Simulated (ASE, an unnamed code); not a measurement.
## Fluorite-type CdF2, an end member of the CaF2–CdF2 series (96 atoms): a reference run and its variants

The cell holds 96 atoms: 32 Cd and 64 F. Cell: a = 10.780 Å, b = 10.780 Å, c = 10.780 Å, α = 90.0°, β = 90.0°, γ = 90.0°. It derives from CdF2. Fluorite-type CaF2, 2 x 2 x 2 conventional cells, 32 of 32 Ca sites given to Cd at random (x = 1.000), lattice by Vegard's rule (a = 5.39 Å); every coordinate displaced by a Gaussian of 0.09 Å.

Geometry: as built.

Reference run: Kohn-Sham DFT, PBE, PAW (set soft_2), plane waves (unnamed code), cutoff 420 eV, Γ point, gaussian smearing of 0.05 eV.

* r.m.s. force component: 0.9077 eV/Å
* pressure: 8.895 GPa
* gap (highest filled to lowest empty level): 2.181 eV
* SCF cycles: 9
* time: 83 s on 8 threads of Arm Neoverse V2, shared host

Variants, in no order:
A. charge -1 (smearing 0.025 eV, spin polarised)
B. scf.lower_state_search = "light", scf.mixing.preconditioner = "none" and total_charge = 1
C. cutoff 500 eV
D. cutoff 300 eV
E. dispersion D4

**Question.** Rank the variants by how far their forces lie from the reference's, least first.

C, E, A, D, B.

```csv
variant,"Δ force, r.m.s. (meV/Å)",share of r.m.s. force (%)
C. cutoff 500 eV,0.667,0.0735
E. dispersion D4,2.48,0.274
"A. charge -1 (smearing 0.025 eV, spin polarised)",22.9,2.52
D. cutoff 300 eV,45.4,5.00
"B. scf.lower_state_search = "light", scf.mixing.preconditioner = "none" and total_charge = 1",96.9,10.7
```

[Logs are printed without paths, hosts, clocks, repeated set-up lines and the standing remarks that a program may print on its own settings, such as how far it seeks lower states.]

[Hosts, paths, dates, database ids (printed as entryN), source tags and the programs' standing remarks are cut or masked in the printed files.]
